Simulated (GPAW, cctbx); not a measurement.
# AgCl under hydrostatic strain (PBE): the 111 structure factor

Question: how do the X-ray and electron structure factors of 111 follow the lattice constant, and does the bonding part keep its size?

AgCl (Fm-3m, 8 atoms in the cube) is run at 7 fixed lattice constants; settings at the smallest: PBE, 600 eV, 7×7×7 k-points, Fermi–Dirac width 0.02 eV. All densities: GPAW, PBE, all-electron density rebuilt from PAW, static atoms, no spin–orbit coupling; “free” means superposed spherical PBE atoms. F and V are absolute values.

```csv
a (Å),d (Å),F free (e),F crystal (e),ΔF (e),V free (V),V crystal (V),Δρ at the bond midpoint (e/Å³)
5.3952,3.1149,108.89,108.31,-0.58,3.147,3.311,+0.02
5.4795,3.1636,109.16,108.56,-0.60,3.023,3.189,+0.02
5.6200,3.2447,109.59,108.95,-0.63,2.831,3.003,+0.01
5.6931,3.2869,109.80,109.14,-0.66,2.737,2.914,+0.01
5.7661,3.3291,110.01,109.32,-0.68,2.648,2.829,+0.01
5.8448,3.3745,110.22,109.51,-0.71,2.556,2.743,+0.01
```

**Problem.** Fit |V(111)| of the crystal against a and predict it at a = 5.5526 Å.

Take x = a − 5.6. Least squares by hand for |V| = A + B·x, n = 6: Σx = 0.19870, Σy = 17.9890, Σx² = 0.153047, Σxy = 0.4104. B = (nΣxy − ΣxΣy)/(nΣx² − (Σx)²) = -1.2656, A = (Σy − BΣx)/n = 3.0401. Residuals: +0.012, -0.004, -0.012, -0.008, -0.001, +0.013 V.

At x = -0.0474 the line gives 3.100 V.

A parabola through the same points has an x² coefficient of +0.4703 (r.m.s. residual 0.000, against 0.009 for the line) and gives 3.090 V.

The withheld run gives 3.090 V: the line misses by +0.010 and the parabola by 0.000 V, on a range of 0.568 V across the series. Its full row: a (Å) 5.5526, d (Å) 3.2058, F free (e) 109.39, F crystal (e) 108.77, ΔF (e) -0.61, V free (V) 2.921, V crystal (V) 3.090, Δρ at the bond midpoint (e/Å³) +0.01.

|V| falls by 0.071 V, or 2.4 %, for each per cent of expansion. The bonding part ΔF goes from -0.58 e at the smallest cell to -0.71 e at the largest, so it grows as the cell expands. In V it is worth +5.2 to +7.3 %.

Measured cost of this study's runs, whether or not they are used above (AgCl):

| program | run | level | atoms | k-mesh | cutoff | hardware | runs | wall time |
| --- | --- | --- | --- | --- | --- | --- | --- | --- |
| GPAW | SCF and density | PBE | 2 | 7×7×7 | 600 eV | 4 MPI ranks of Arm Neoverse N1, shared host | 6 | 12 to 17 s each |
| cctbx | structure factors | – | – | – | – | 1 thread of Arm Neoverse N1, shared host | 7 | 0.48 to 0.94 s each |
| GPAW | SCF and density | PBE | 2 | 7×7×7 | 600 eV | 4 MPI ranks of Arm Neoverse N1, overloaded host | 1 | 23 s |

Each time is that of one step. Some steps read the files of earlier runs, which need not all be listed here.

[Logs are printed without paths, hosts, clocks, repeated set-up lines and the standing remarks that a program may print on its own settings, such as how far it seeks lower states.]
